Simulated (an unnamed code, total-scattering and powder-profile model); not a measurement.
## CdRu2: G(r) from the structure

Space group Fd-3m (no. 227, origin choice 1), a = 7.2466 Å.

```csv
site,atom,x,y,z
8b,Cd,0,0,1/2
16c,Ru,5/8,7/8,3/8
```

A made-up structure: cell and coordinates come from a PBEsol relaxation of a made-up starting structure.

G(r) = 4πr[ρ(r) − ρ₀] is calculated in real space: each pair gives a Gaussian of variance (Ui + Uj)(1 − δ₂/r² + Qbroad²r²) and weight bi bj/⟨b⟩², damped by exp(−(Qdamp r)²/2) and cut at Qmax. Settings: X-ray weights (bi = Z), Uiso Cd 0.0059, Ru 0.0068 Å², Qmax 35 Å⁻¹, Qdamp 0.017 Å⁻¹, Qbroad 0.02 Å⁻¹, δ₂ 2.5 Å², r up to 8.0 Å.

Q: Where are the maxima of G(r), and which pairs make the first ones?

| maximum (Å) | G (Å⁻²) | heaviest pairs near it |
| --- | --- | --- |
| 2.56 | 4.3 | Ru–Ru 2.562 Å, 6 per Ru on average |
| 3.01 | 9.7 | Cd–Ru 3.004 Å, 12 per Cd on average; Cd–Cd 3.138 Å, 4 per Cd on average |

Weights bi bj/⟨b⟩² an atom pair: Cd–Cd 1.12, Cd–Ru 1.03, Ru–Ru 0.94.

Maxima of clear prominence from the shortest distance on, r in Å (G in Å⁻²): 2.56 (4.3), 3.01 (9.7), 4.69 (5.3), 5.12 (4.5), 5.94 (3.4), 6.92 (10.1), 7.82 (6.5).

Measured cost: 13 s on 4 threads of Arm Neoverse V1, shared host (unnamed code, cell relaxation, PBEsol, CdRu2, 6 atoms, k-mesh 7×7×7, cutoff 420 eV).

[Logs are printed without paths, hosts, clocks, repeated set-up lines and the standing remarks that a program may print on its own settings, such as how far it seeks lower states.]

[A formula made up here can match a known compound.]
